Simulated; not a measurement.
Records of electronic-structure calculations.

### Stack of Sc2CCl2 MXene under Sc2CS2 MXene, unshifted in a perpendicular field

The cell holds 10 atoms: 2 Cl, 4 Sc, 2 C and 2 S. Cell: a = 3.376 Å, b = 3.376 Å, c = 32.287 Å, α = 90.0°, β = 90.0°, γ = 120.0°. Regions: layer 1: Sc2CCl2 MXene, 5 atoms (2 Cl, 2 Sc and 1 C); layer 2: Sc2CS2 MXene, 5 atoms (2 S, 2 Sc and 1 C). Vacuum lies along c.

```xyz
10
Lattice="3.3760 0.0000 0.0000 -1.6880 2.9237 0.0000 0.0000 0.0000 32.2869" Properties=species:S:1:pos:R:3
Cl    0.0000    1.9491    9.0000
Sc    1.6880    0.9746   10.6297
C     0.0000    0.0000   11.8406
Sc    0.0000    1.9491   13.0674
Cl    1.6880    0.9746   14.6814
S     0.0000    1.9491   17.6587
Sc    1.6880    0.9746   19.1581
C     0.0000    0.0000   20.4730
Sc    0.0000    1.9491   21.7943
S     1.6880    0.9746   23.2869
```

```
method                                     : plane-wave DFT, LDA, built-in PAW (and 1 further level or step)
program                                    : unnamed code
settings of one run                        : cutoff 420 eV, 18×18×1 k-mesh, smearing width 0.02585 eV, 2 layers, stack of Sc2CCl2 MXene under Sc2CS2 MXene, unshifted, PAW set soft 2
cost                                       : 9 runs, 6.6 min in all on 4 threads of AMD EPYC 9R14 (Zen 4), shared host (the runs of this entry)
notes                                      : The program’s warnings: xc potential rough in thin density. There is no gap over 0.03 eV, with or without the field. The main runs have no spin polarisation; a magnetic state could lie lower and would change these results. The MXene’s terminations sit over the metal atoms of its far layer; the site over carbon or nitrogen, which some compounds prefer, was not run.
gap without field                          : none
work function, upper face                  : 6.99 eV
step between the vacuum levels             : 0.939 eV
equivalent conductor thickness, atoms held : 15.8 Å
```

The induced dipole equals that of a perfect conductor 15.80 Å thick, while the outer atoms lie 14.29 Å apart. The two faces differ: the vacuum level above lies 0.94 eV higher than the one below.

[Logs are printed without paths, hosts, clocks, repeated set-up lines and the standing remarks that a program may print on its own settings, such as how far it seeks lower states.]

[Hosts, paths, dates, database ids (printed as entryN), source tags and the programs' standing remarks are cut or masked in the printed files.]

[Maps of the electrostatic potential energy from the program leave out the sawtooth potential of an applied field or a dipole correction, so their vacuum need not be flat; planar profiles and work functions include it.]
